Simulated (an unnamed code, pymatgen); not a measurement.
**From a powder pattern to the unit cell**

A single-phase powder gives the lines below with neutrons of λ = 1.594 Å. It contains Mo, Y and Si. Its calculated density is 6.52 g/cm³.

Simulated with pymatgen: kinematic powder neutron diffraction, constant wavelength, bound coherent scattering lengths of natural elements, Lorentz factor 1/(sin² θ cos θ), nuclear scattering alone; no thermal factor. Listed are lines of intensity 1 or more between 5° and 90°.

```tsv
2θ (°)	d (Å)	I
16.491	5.5574	3.3
33.336	2.7787	10.9
34.394	2.6957	28.4
37.409	2.4853	100.0
47.862	1.9648	21.1
47.863	1.9648	53.1
48.651	1.9348	29.8
50.965	1.8525	3.2
50.966	1.8524	1.6
59.577	1.6043	16.1
60.259	1.5878	21.7
62.274	1.5413	20.6
65.554	1.4722	4.5
70.010	1.3894	11.8
70.012	1.3893	29.6
70.637	1.3786	33.8
72.500	1.3479	7.7
79.788	1.2426	10.9
80.387	1.2350	7.4
82.175	1.2127	59.8
85.139	1.1782	6.5
89.269	1.1344	36.3
89.270	1.1344	18.1
89.859	1.1285	13.1
```

**Task.** Index the lines, give the cell and say what the absences tell of the space group.

A cell with tetragonal axes accounts for every line: 1/d² = (h² + k²)/a² + l²/c². Least squares over the listed lines gives 1/a² = 0.064760 and 1/c² = 0.008095 Å⁻².

```
2θ (°)  1/d² obs  hkl  1/d² calc
16.491   0.03238  002    0.03238
33.336   0.12951  004    0.12951
34.394   0.13761  103    0.13761
37.409   0.16190  112    0.16190
47.862   0.25903  114    0.25903
47.863   0.25904  200    0.25904
48.651   0.26712  105    0.26713
50.965   0.29140  006    0.29141
50.966   0.29141  202    0.29142
59.577   0.38855  204    0.38855
60.259   0.39666  213    0.39665
62.274   0.42093  116    0.42093
65.554   0.46140  107    0.46140
70.010   0.51805  008    0.51806
70.012   0.51808  220    0.51808
70.637   0.52616  215    0.52617
72.500   0.55044  206    0.55045
79.788   0.64759  224    0.64759
```

(The table shows the first 18 lines; the rest index alike.) Cell: a = 3.9296 Å, c = 11.1148 Å; volume 171.6 Å³.

All indices obey h+k+l=2n, so the lattice is body-centred (I). The space group sets no further condition on zones or rows. Absences alone leave I4, I-4, I4/m, I422, I4mm, I-4m2, I-42m and I4/mmm; intensities must choose among them.

The cell's mass is ρV/1.6605 = 674 u, which 2 × YSi2Mo2 (336.96 u each) matches.

The pattern was computed from this structure, YSi2Mo2, I4/mmm (no. 139):

| site | atom | x | y | z |
| --- | --- | --- | --- | --- |
| 4d | Mo | 1/2 | 0 | 1/4 |
| 2a | Y | 0 | 0 | 0 |
| 4e | Si | 1/2 | 1/2 | 0.1071 |

The structure is made up (other elements in a known structure type) and was relaxed with DFT (PBEsol) in that symmetry; it need not be stable.

Measured cost of the runs behind these results (YSi2Mo2), all on 4 threads of AMD EPYC 9R14 (Zen 4), shared host:

| program | run | level | atoms | k-mesh | cutoff | wall time |
| --- | --- | --- | --- | --- | --- | --- |
| pymatgen | neutron powder pattern | – | – | – | – | 1.1 s |
| unnamed code | cell relaxation | PBEsol | 5 | 9×9×9 | 420 eV | 14 s |

[Logs are printed without paths, hosts, clocks, repeated set-up lines and the standing remarks that a program may print on its own settings, such as how far it seeks lower states.]

[A formula made up here can match a known compound.]
